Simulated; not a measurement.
Consider SnSe2/SnSe2 (1T bilayer).

The cell holds 6 atoms: 2 Sn and 4 Se. Cell: a = 3.823 Å, b = 3.823 Å, c = 43.300 Å, α = 90.0°, β = 90.0°, γ = 120.0°. Regions: layer 1 (SnSe2), 3 atoms (1 Sn and 2 Se); layer 2 (SnSe2), 3 atoms (1 Sn and 2 Se). Vacuum lies along c.

```xyz
6
Lattice="3.8231 0.0000 0.0000 -1.9116 3.3109 0.0000 0.0000 0.0000 43.3000" Properties=species:S:1:pos:R:3
Sn    0.0000    0.0000   18.2188
Se    0.0000    2.2073   19.8201
Se    1.9116    1.1036   16.6181
Sn    1.9116    1.1036   25.0812
Se    0.0000    0.0000   26.6819
Se    0.0000    2.2073   23.4799
```

The structure was relaxed with PBE-D3(BJ). At the settings of the band run the largest force is still 0.09 eV/Å. The runs that relaxed it are not among those shown.

Gaps computed with an electronic-structure code without a self-energy: PBE 0.70 eV, PBE+SOC 0.66 eV and HSE06 1.31 eV.

Q: What gap should G0W0 on PBE give (6×6×1 mesh, 808 empty bands, screening to 75 eV, PAW set soft_1 files)?

About 1.44 eV: on its mesh the run moves the gap from 0.71 eV by +0.73 eV, and the mesh misses the edges by 0.01 eV. Among the scalar-relativistic levels given, HSE06 is nearest (−0.13 eV). Spin-orbit coupling is not in that value; its −0.05 eV at the PBE level would bring it to about 1.39 eV. Bands and cutoff are finite, so the gap is not at the basis limit. The miss can reach some tenths of an eV and take either sign; the mesh is an error of its own. The mesh in the plane is coarse for a sheet; gap and any exciton binding can still move on denser ones. The many-body steps are scalar-relativistic: spin-orbit coupling is not in them.

Wall times in the study that this comes from, which may hold more runs than are used here (SnSe2, 6 atoms, k-mesh 6×6×1, cutoff 420 eV), all on 4 threads of AMD EPYC 9R14 (Zen 4), shared host:

| run | level | empty bands | screening cutoff | frequencies | wall time |
| --- | --- | --- | --- | --- | --- |
| SCF and bands | PBE | – | – | – | 6.4 s |
| G0W0 | PBE | 808 | 75 eV | contour deformation | 8.8 min |
| SCF and bands | HSE06 | – | – | – | 2.7 min |
| SCF and bands | PBE, spin-orbit | – | – | – | 31 s |

[Paths, hosts, dates, memory and timing lines, banners, echoed tables and standing remarks are left out of the program output.]

[Logs are printed without paths, hosts, clocks, repeated set-up lines and the standing remarks that a program may print on its own settings, such as how far it seeks lower states.]

[Runs of the session that timed out or met a known fault of the program may be left out.]

[Cells called generated may have been cut or substituted from an entry of the Crystallography Open Database or the Materials Project.]

[Hosts, paths, dates, database ids (printed as entryN), source tags and the programs' standing remarks are cut or masked in the printed files.]
